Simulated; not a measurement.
# Slab bands of 1T-BiTeI, single

Wanted: the bands of 1T-BiTeI, single, and its levels against the vacuum.

Method: plane-wave DFT, PBE-D3(BJ), built-in PAW, in the first sound run; inputs show where later runs differ.

**1. Starting point**

The cell holds 3 atoms: 1 I, 1 Bi and 1 Te. Its edges and angles: a = 4.377 Å, b = 4.377 Å, c = 37.426 Å, α = 90.0°, β = 90.0°, γ = 120.0°. Vacuum lies along c.

As a file:

```cif
data_structure
_symmetry_space_group_name_H-M 'P 1'
_symmetry_Int_Tables_number 1
_cell_length_a 4.3772
_cell_length_b 4.3772
_cell_length_c 37.4256
_cell_angle_alpha 90.000
_cell_angle_beta 90.000
_cell_angle_gamma 120.000
_cell_volume 621.02
loop_
_atom_site_label
_atom_site_type_symbol
_atom_site_fract_x
_atom_site_fract_y
_atom_site_fract_z
_atom_site_occupancy
I1 I 0.66667 0.33333 0.45691 1
Bi2 Bi 0.00000 0.00000 0.50193 1
Te3 Te 0.33333 0.66667 0.54309 1
```

**2. Relaxation**

The starting cell is a guess, so the in-plane lattice and the atoms are relaxed first, with the slab cut off from its images along the normal.

File input.yaml:

```yaml
crystal:
  lattice:
    - [4.37725, 0.0, 0.0]
    - [-2.188625, 3.7908096987, 0.0]
    - [0.0, 0.0, 37.4256481377]
  atoms:
    - { symbol: I, position: [0.6666666667, 0.3333333333, 0.4569059148] }
    - { symbol: Bi, position: [0.0, 0.0, 0.5019301871] }
    - { symbol: Te, position: [0.3333333333, 0.6666666667, 0.5430940852] }
  periodic: [true, true, false]
kpoints:
  mp_grid: { grid: [12, 12, 1] }
hamiltonian:
  xc: pbe
  dispersion: d3bj
scf:
  occupations: { method: fermi_dirac, width: 0.1 }
  convergence: { dr2_threshold: 1.0e-09 }
relax:
  f_tol: 0.01
  max_steps: 60
  cell: {}
output:
  write_potential: true
  write_density: true
  volumetric_format: npy
```

On the command line:

```
dft run input.yaml --threads 2 --pin off --max-ram 3072MiB --backend cpu --events-out ev --progress --plain --runs-dir out
```

Numbers of over 12 decimals in the logs are rounded to 6 here.

The program printed:

```text
Warning: relax.cell: scf.convergence.dr2_threshold = 1e-9 eV is looser than the 1.71509162412e-10 eV advised for a relaxation that steers and ends on the stress (1e-10 eV for each atom of the cell: 3, times the square of relax.cell.stress_2d_tol = 0.05 N/m over 13.2 Å (the atoms' height at the walk's start and 5 Å past either face), 3.781e-2 GPa, over a crystal's default 0.05). What an SCF threshold leaves in a stress goes as its square root, and in the free energy as the threshold itself, and one threshold admits the most on a small cell: [figures from the program's tests cut] Set scf.convergence.dr2_threshold to 1.71509162412e-10 eV or tighter. [rest of the remark cut]
Engine: dft, aarch64-unknown-linux-gnu
Pseudopotentials: kind: paw
Pseudopotential: I, paw, valence charge 17, recommended cutoff 420 eV (normal), I.paw
Pseudopotential: Bi, paw, valence charge 15, recommended cutoff 420 eV (normal), Bi.paw
Pseudopotential: Te, paw, valence charge 16, recommended cutoff 420 eV (normal), Te.paw
Functional definition: PBE
  parameter kappa = 0.804
  parameter beta = 0.066725
  exchange = pbe_x(kappa = kappa, mu = beta*pi^2/3)
  correlation = pbe_c(beta = beta)
Crystal: 3 atoms, lattice volume = 621.016 Å³
Basis set: ecut = 420 eV, 12251 PW (Γ), exchange–correlation on 60×60×512 points (8 copies of the dense FFT grid, shifted against one another)
Bands: 29, of which v1, the nominal top of the filled ones, is band 24 counted from 1 (23 counted from 0)
Symmetry: 6 space group operations
Space group: P3m1 (ITA 156), of the structure as read, at distance tolerance 8.5e-5 Å
k-points: 19 of 144 (time reversal used)
Non-local potential: I, projectors of the file, l = 0: 2, l = 1: 2, l = 2: 2, l = 3: 2
Non-local potential: Bi, projectors of the file, l = 0: 2, l = 1: 2, l = 2: 2, l = 3: 2
Non-local potential: Te, projectors of the file, l = 0: 2, l = 1: 2, l = 2: 2, l = 3: 2
PAW form: soft (Blöchl's): semilocal exchange-correlation on the pseudo side does not see the compensation charge
PAW one-centre angular grid: I, 590 points (default); XC on 64 Gauss nodes
PAW one-centre angular grid: Bi, 590 points (default); XC on 64 Gauss nodes
PAW one-centre angular grid: Te, 590 points (default); XC on 64 Gauss nodes
Initial density: superposition of atomic densities (neutral atoms: chi_scale 0, normalization atom), corrected by the library's trained network
Initial wavefunctions: pseudopotential atomic-orbital guess
Functional: x = pbe(κ = 0.804, μ = 0.219515), c = pbe(β = 0.066725)
SCF iter   1: F=—  HF=-26890.907487 eV  |F-HF|=—  |Δ(HF+E_count)|=         —  Δρ=1.21e-3  dr2=2.19e-1  ethr=1.77e-3  ⟨swp⟩=16.5  Hψ=4239  notcnv=0
preconditioner: auto → Resta (q_TF=auto, 1.781 Å⁻¹)  ε∞=1.5  [insulator: Δε(μ)=1.173 eV  Ē_g=9.213 eV  σ=0.100 eV  W_gap=0.98  n_scr=62 (ndim 8)  ℏωp=6.3 eV  f_vac=0.805  D(μ)=0.01/eV (n_scr^D=0)  ε∞_Penn≈1.5  vacuum switching on, ρ_ref=6.2e-3 e/Å³]
SCF iter   2: F=—  HF=-26891.024162 eV  |F-HF|=—  |Δ(HF+E_count)|=   1.17e-1  Δρ=3.88e-3  dr2=1.48e0  ethr=4.56e-4  ⟨swp⟩=6.5  Hψ=1478  notcnv=0  defer=1  recentre
SCF iter   3: F=—  HF=-26890.886003 eV  |F-HF|=—  |Δ(HF+E_count)|=   1.38e-1  Δρ=4.05e-4  dr2=6.20e-3  ethr=4.56e-4  ⟨swp⟩=4.5  Hψ=1163  notcnv=0  defer=1
SCF iter   4: F=—  HF=-26890.886384 eV  |F-HF|=—  |Δ(HF+E_count)|=   3.81e-4  Δρ=2.16e-4  dr2=8.20e-4  ethr=1.29e-5  ⟨swp⟩=3.3  Hψ=1172  notcnv=0  defer=1
SCF iter   5: F=—  HF=-26890.886480 eV  |F-HF|=—  |Δ(HF+E_count)|=   9.63e-5  Δρ=1.22e-4  dr2=8.96e-5  ethr=1.71e-6  ⟨swp⟩=2.1  Hψ=711  notcnv=0  defer=1
SCF iter   6: F=—  HF=-26890.886581 eV  |F-HF|=—  |Δ(HF+E_count)|=   1.01e-4  Δρ=2.65e-5  dr2=8.39e-6  ethr=1.87e-7  ⟨swp⟩=3.2  Hψ=1189  notcnv=0  defer=1
SCF iter   7: F=—  HF=-26890.886582 eV  |F-HF|=—  |Δ(HF+E_count)|=   7.92e-7  Δρ=9.12e-6  dr2=1.33e-6  ethr=1.75e-8  ⟨swp⟩=3.5  Hψ=1207  notcnv=0  defer=1
SCF iter   8: F=—  HF=-26890.886712 eV  |F-HF|=—  |Δ(HF+E_count)|=   1.30e-4  Δρ=3.01e-6  dr2=9.87e-8  ethr=2.77e-9  ⟨swp⟩=2.6  Hψ=895  notcnv=0  defer=1
SCF iter   9: F=—  HF=-26890.886713 eV  |F-HF|=—  |Δ(HF+E_count)|=   4.73e-8  Δρ=6.33e-7  dr2=2.38e-9  ethr=2.06e-10  ⟨swp⟩=2.7  Hψ=962  notcnv=0  defer=1
SCF iter  10: F=—  HF=-26890.886713 eV  |F-HF|=—  |Δ(HF+E_count)|=   5.50e-9  Δρ=3.40e-7  dr2=3.80e-9  ethr=2.08e-12  ⟨swp⟩=13.1  Hψ=4452  notcnv=0
SCF iter  11: F=-26890.886713 eV  HF=-26890.886713 eV  |F-HF|=1.82e-10  |Δ(HF+E_count)|=  5.46e-11  Δρ=9.78e-8  dr2=2.86e-10  ethr=2.08e-12  ⟨swp⟩=9.6  Hψ=3759  notcnv=0
SCF 1 converged in 11 iterations: F = -26890.886713 eV  dr2 = 2.86e-10
  greatest PAW one-centre occupation: 0.999 electrons in one spin orbital (limit 2), on the I atom at site 0 (counted from 0), in its partial waves of l = 2
relax step   1: F+E_penalty+E_count = -26890.88671252 eV  Δ(F+E_penalty+E_count) = +0.000e0 eV  max|allowed force component| = 1.875e0 eV/Å  Δτ_max = 0.0000 Å  P = +3.655 N/m  Ω = 621.016 Å³  fix = [c, alpha, beta]  reactions: c +0.000 N/m  (11 SCF iters, accepted)
Crystal: 3 atoms, lattice volume = 626.577 Å³
Basis set: ecut = 420 eV, 12335 PW (Γ), exchange–correlation on 60×60×512 points (8 copies of the dense FFT grid, shifted against one another)
Initial density: handed on by an earlier stage of this run
Initial wavefunctions: those handed on with the density
iter 1 solved again at ethr=2.67e-4 eV; its pass at ethr=3.10e-3 eV (dr2=1.28e-1 eV) is discarded
SCF iter   1: F=—  HF=-26891.302309 eV  |F-HF|=—  |Δ(HF+E_count)|=         —  Δρ=2.19e-3  dr2=1.37e-1  ethr=2.67e-4  ⟨swp⟩=2.0  Hψ=4050  notcnv=0
preconditioner: auto → Resta (q_TF=auto, 1.778 Å⁻¹)  ε∞=1.5  [insulator: Δε(μ)=1.393 eV  Ē_g=8.898 eV  σ=0.100 eV  W_gap=1.00  n_scr=62 (ndim 8)  ℏωp=6.3 eV  f_vac=0.795  D(μ)=0.00/eV (n_scr^D=0)  ε∞_Penn≈1.5  vacuum switching on, ρ_ref=5.7e-3 e/Å³]
SCF iter   2: F=—  HF=-26891.365645 eV  |F-HF|=—  |Δ(HF+E_count)|=   6.33e-2  Δρ=3.12e-3  dr2=9.36e-1  ethr=2.67e-4  ⟨swp⟩=6.8  Hψ=1762  notcnv=0  recentre
SCF iter   3: F=—  HF=-26891.288756 eV  |F-HF|=—  |Δ(HF+E_count)|=   7.69e-2  Δρ=1.44e-3  dr2=2.97e-2  ethr=2.67e-4  ⟨swp⟩=4.8  Hψ=1480  notcnv=0
SCF iter   4: F=—  HF=-26891.285725 eV  |F-HF|=—  |Δ(HF+E_count)|=   3.03e-3  Δρ=4.93e-4  dr2=9.62e-4  ethr=6.18e-5  ⟨swp⟩=1.8  Hψ=668  notcnv=0
SCF iter   5: F=—  HF=-26891.285933 eV  |F-HF|=—  |Δ(HF+E_count)|=   2.08e-4  Δρ=2.05e-4  dr2=2.00e-4  ethr=2.00e-6  ⟨swp⟩=3.3  Hψ=1046  notcnv=0
SCF iter   6: F=—  HF=-26891.285954 eV  |F-HF|=—  |Δ(HF+E_count)|=   2.12e-5  Δρ=1.03e-4  dr2=9.14e-5  ethr=4.16e-7  ⟨swp⟩=2.8  Hψ=1103  notcnv=0
[...]
SCF iter   4: F=—  HF=-26891.326991 eV  |F-HF|=—  |Δ(HF+E_count)|=   2.89e-3  Δρ=3.94e-4  dr2=6.61e-4  ethr=5.22e-5  ⟨swp⟩=1.9  Hψ=778  notcnv=0
SCF iter   5: F=—  HF=-26891.327034 eV  |F-HF|=—  |Δ(HF+E_count)|=   4.24e-5  Δρ=1.30e-4  dr2=1.08e-4  ethr=1.38e-6  ⟨swp⟩=3.2  Hψ=1073  notcnv=0
SCF iter   6: F=—  HF=-26891.327045 eV  |F-HF|=—  |Δ(HF+E_count)|=   1.11e-5  Δρ=4.23e-5  dr2=3.71e-5  ethr=2.26e-7  ⟨swp⟩=2.8  Hψ=1104  notcnv=0
SCF iter   7: F=—  HF=-26891.327036 eV  |F-HF|=—  |Δ(HF+E_count)|=   9.21e-6  Δρ=8.19e-6  dr2=7.08e-7  ethr=7.73e-8  ⟨swp⟩=3.3  Hψ=1000  notcnv=0
SCF iter   8: F=—  HF=-26891.327168 eV  |F-HF|=—  |Δ(HF+E_count)|=   1.32e-4  Δρ=3.15e-6  dr2=7.93e-8  ethr=1.47e-9  ⟨swp⟩=3.3  Hψ=1149  notcnv=0
SCF iter   9: F=—  HF=-26891.327168 eV  |F-HF|=—  |Δ(HF+E_count)|=   8.23e-8  Δρ=7.40e-7  dr2=3.37e-9  ethr=1.65e-10  ⟨swp⟩=3.0  Hψ=928  notcnv=0
SCF iter  10: F=-26891.327168 eV  HF=-26891.327168 eV  |F-HF|=7.09e-10  |Δ(HF+E_count)|=   8.59e-9  Δρ=1.44e-7  dr2=1.41e-10  ethr=2.08e-12  ⟨swp⟩=12.3  Hψ=4171  notcnv=0
SCF 3 converged in 10 iterations: F = -26891.327168 eV  dr2 = 1.41e-10
relax step   3: F+E_penalty+E_count = -26891.32716761 eV  Δ(F+E_penalty+E_count) = -4.111e-2 eV  max|allowed force component| = 2.107e-1 eV/Å  Δτ_max = 0.1525 Å  P = -0.689 N/m  Ω = 623.426 Å³  energy of the carried Pulay correction = -6.817e-5 eV  fix = [c, alpha, beta]  reactions: c -0.000 N/m  (10 SCF iters, accepted)
[...]
relax step   4: F+E_penalty+E_count = -26891.33623087 eV  Δ(F+E_penalty+E_count) = -9.063e-3 eV  max|allowed force component| = 2.469e-2 eV/Å  Δτ_max = 0.0294 Å  P = -0.297 N/m  Ω = 618.824 Å³  energy of the carried Pulay correction = +6.224e-5 eV  fix = [c, alpha, beta]  reactions: c -0.000 N/m  (9 SCF iters, accepted)
[...]
relax step   5: F+E_penalty+E_count = -26891.33786956 eV  Δ(F+E_penalty+E_count) = -1.639e-3 eV  max|allowed force component| = 2.768e-2 eV/Å  Δτ_max = 0.0032 Å  P = -0.096 N/m  Ω = 613.982 Å³  energy of the carried Pulay correction = +2.005e-4 eV  fix = [c, alpha, beta]  reactions: c -0.000 N/m  (8 SCF iters, accepted)
[...]
relax step   6: F+E_penalty+E_count = -26891.33837069 eV  Δ(F+E_penalty+E_count) = -5.011e-4 eV  max|allowed force component| = 1.169e-2 eV/Å  Δτ_max = 0.0085 Å  P = -0.002 N/m  Ω = 610.680 Å³  energy of the carried Pulay correction = +2.954e-4 eV  fix = [c, alpha, beta]  reactions: c -0.000 N/m  (9 SCF iters, accepted)
[...]
relax step   7: F+E_penalty+E_count = -26891.33839904 eV  Δ(F+E_penalty+E_count) = -2.835e-5 eV  max|allowed force component| = 2.930e-3 eV/Å  Δτ_max = 0.0022 Å  P = -0.004 N/m  Ω = 610.256 Å³  energy of the carried Pulay correction = +3.076e-4 eV  fix = [c, alpha, beta]  reactions: c -0.000 N/m  (7 SCF iters, accepted)
Initial wavefunctions: pseudopotential atomic-orbital guess (no wavefunctions were taken with the density)
iter 1 solved again at ethr=2.48e-6 eV; its pass at ethr=3.10e-3 eV (dr2=1.19e-3 eV) is discarded
SCF iter   1: F=—  HF=-26891.337977 eV  |F-HF|=—  |Δ(HF+E_count)|=         —  Δρ=8.28e-6  dr2=8.26e-8  ethr=2.48e-6  ⟨swp⟩=4.8  Hψ=5686  notcnv=0
eigensolver tolerance schedule: the retry pair's looser diagonalisation over-reported the residual by 14389.40 of it (diagonalisation noise at an unbounded share of the residual, at the tolerance the schedule requests for it); recorded, not acted on — ethr = c·dr2/N_el stays at c = 1.0e-1
SCF iter   2: F=—  HF=-26891.338102 eV  |F-HF|=—  |Δ(HF+E_count)|=   1.25e-4  Δρ=3.68e-6  dr2=1.95e-8  ethr=1.72e-10  ⟨swp⟩=5.9  Hψ=2032  notcnv=0
SCF iter   3: F=—  HF=-26891.338102 eV  |F-HF|=—  |Δ(HF+E_count)|=   2.49e-8  Δρ=1.51e-6  dr2=1.24e-7  ethr=4.06e-11  ⟨swp⟩=3.0  Hψ=1123  notcnv=0  recentre
SCF iter   4: F=—  HF=-26891.338102 eV  |F-HF|=—  |Δ(HF+E_count)|=   7.78e-9  Δρ=1.46e-6  dr2=1.96e-7  ethr=4.06e-11  ⟨swp⟩=3.1  Hψ=1016  notcnv=0
SCF iter   5: F=-26891.338102 eV  HF=-26891.338102 eV  |F-HF|=1.82e-10  |Δ(HF+E_count)|=   1.60e-8  Δρ=3.99e-7  dr2=6.64e-10  ethr=2.08e-12  ⟨swp⟩=18.3  Hψ=4971  notcnv=0
SCF 8 converged in 5 iterations: F = -26891.338102 eV  dr2 = 6.64e-10
relax step   8: F+E_penalty+E_count = -26891.33810195 eV  Δ(F+E_penalty+E_count) = +2.971e-4 eV  max|allowed force component| = 2.907e-3 eV/Å  Δτ_max = 0.0000 Å  P = -0.005 N/m  Ω = 610.256 Å³  fix = [c, alpha, beta]  reactions: c -0.000 N/m  stress off target by 4.67e-3 N/m on what of the cell is left free  SCF on the basis re-selected at this cell (its energy is not comparable with the rows above)  (5 SCF iters)
basis re-selected at this cell: Δ(F+E_penalty+E_count) = +2.971e-4 eV, ΔP = -0.001 N/m vs the last step (what re-selecting the basis moved, of the pressure what is left beyond the Pulay correction that the steps carried, after the strain that the cell walked since its last selection, with what the two solves' SCF thresholds leave and, on support functions, any second-order correction that the steps lacked; it is no m [...]
WARN: The output density's exchange-correlation potential varies sharply where the density is thin. Do not read a vacuum level from v_tot or v_xc, or from such a field of the output density. On a cell that repeats whose density bears no net charge and no dipole along the vacuum's axis use v_es (v_loc + v_h of the components); under efield.dipole_correction with no amplitude use v_es + v_field, which holds any externa [...]
SCF converged after 5 iterations
Free energy (F): -26891.338102 eV
Harris-Foulkes:  -26891.338102 eV  (|F-HF|=1.82e-10)
Internal energy: -26891.338054 eV  (E = F + TS)
E sigma→0 (E₀):  -26891.338078 eV
Entropy (-TS):   -0.000048 eV (-0.016 meV/atom)
Fermi energy:    -4.790716 eV
--- Per-component energies (eV) ---
  E_band       = -1382.770734
  E_kinetic    = 669.547941
  E_local      = -100012.984864  (includes V_loc(G=0)·N_el)
  E_nonlocal   = 160.195721
  E_hartree    = 49629.255793
  E_xc         = -403.590370
  E_vxc        = -376.551197  (∫ρ·V_xc dr)
  E_paw        = -20140.779229  (= ΣΔE_a)
  E_vpaw       = -1081.489661  (= ΣTr[D̂ρ^β])
  E_aug_tail   = -0.000626  (compensation charges beyond the density's cutoff)
  E_ewald      = 43207.843205
  E_disp       = -0.825623  (pairwise vdW)
  E_smearing   = -0.000048  (= −TS)
  E_closure    = -0.000000  (closes the sum)
  Σ components = -26891.338102   (vs F -26891.338102, Δ=0.00e0)
--- Forces (eV/Å), atoms counted from 1 ---
  atom   1  I      0.00000000     0.00000000    -0.00054236
  atom   2  Bi    -0.00000000     0.00000000     0.00290783
  atom   3  Te     0.00000000    -0.00000000    -0.00236386
  max |Σ_I F_I| component: 1.61e-6 eV/Å
--- 2D stress c σ (N/m, compression-positive) ---
       -0.004671       0.000000       0.000000
        0.000000      -0.004671      -0.000000
        0.000000      -0.000000      -0.000000
  P = ½ c Tr σ = -0.0047 N/m
--- Band table (eV; the first three rows and the last of 19) ---
  k-point 0: bands = [... 20 lower, -6.7466, -6.1954, -6.1018, -6.1018, -4.0999, -3.4443, -3.4443, -0.7157, ... 1 higher]
  k-point 1: bands = [... 20 lower, -6.8759, -6.4764, -6.1096, -5.8475, -3.8362, -3.4066, -3.3339, -0.6104, ... 1 higher]
  k-point 2: bands = [... 20 lower, -7.1644, -6.8596, -6.1634, -5.7734, -3.7127, -3.0790, -2.8840, -0.4183, ... 1 higher]
  k-point 18: bands = [... 20 lower, -8.7762, -6.9956, -6.8612, -6.3242, -2.9237, -2.4396, -2.0559, 1.0907, ... 1 higher]
  the weakly bound empty levels are not read free of the cell's end (no_gap_told)
--- Relaxed structure (7 steps of the walk, 7 accepted, 1 SCFs on fresh bases) ---
  F+E_penalty+E_count = -26891.33810195 eV   max|allowed force component| = 2.907e-3 eV/Å   (the final SCF, on the basis selected at the relaxed cell)
  cell:  # Å, volume = 610.2565 Å³
    - [4.339166, 0.0, 0]
    - [-2.169583, 3.757828, 0]
    - [0, 0, 37.4256481377]
  atoms:
    - { symbol: I, position: [0.666667, 0.333333, 0.448065] }
    - { symbol: Bi, position: [0, 0, 0.503771] }
    - { symbol: Te, position: [0.333333, 0.666667, 0.550094] }
```

Elapsed: 5.6 min, on 2 threads of Arm Neoverse N1, shared host; peak memory 0.85 GiB; 9.6 min of CPU time.

Step by step:

```csv
step,energy less that of the first step (eV),largest force component (eV/Å),volume (Å³)
1,0.0000,1.8755,621.02
2,-0.3993,0.5875,626.58
3,-0.4405,0.2107,623.43
4,-0.4495,0.0247,618.82
5,-0.4512,0.0277,613.98
6,-0.4517,0.0117,610.68
7,-0.4517,0.0029,610.26
8*,-0.4514,0.0029,610.26
```

Relaxation steps marked * repeat the geometry before them on a plane-wave basis chosen anew for their cell, so energy and pressure can jump there.

The run keeps the 6 symmetry operations that it works with, so distortions that break them were not tested.

```csv
cell as run,before,after,change
a (Å),4.377,4.339,-0.9 %
b (Å),4.377,4.339,-0.9 %
```

The atoms that moved most (Å, along periodic axes as changes of fractional coordinates times the final cell, across vacuum about the mean position):

```csv
atom,dx,dy,dz,length
I1,0.000,0.000,-0.331,0.331
Te3,0.000,0.000,0.262,0.262
Bi2,0.000,0.000,0.069,0.069
```

The relaxed structure:

```xyz
3
Lattice="4.3392 0.0000 0.0000 -2.1696 3.7578 0.0000 0.0000 0.0000 37.4256" Properties=species:S:1:pos:R:3
I     2.1696    1.2526   16.7691
Bi    0.0000    0.0000   18.8540
Te    0.0000    2.5052   20.5876
```

The lattice constant a goes from 4.377 to 4.339 Å.

(Part 1 of 3 ends here.)

[Logs are printed without paths, hosts, clocks, repeated set-up lines and the standing remarks that a program may print on its own settings, such as how far it seeks lower states.]

[Hosts, paths, dates, database ids (printed as entryN), source tags and the programs' standing remarks are cut or masked in the printed files.]

[Maps of the electrostatic potential energy from the program leave out the sawtooth potential of an applied field or a dipole correction, so their vacuum need not be flat; planar profiles and work functions include it.]
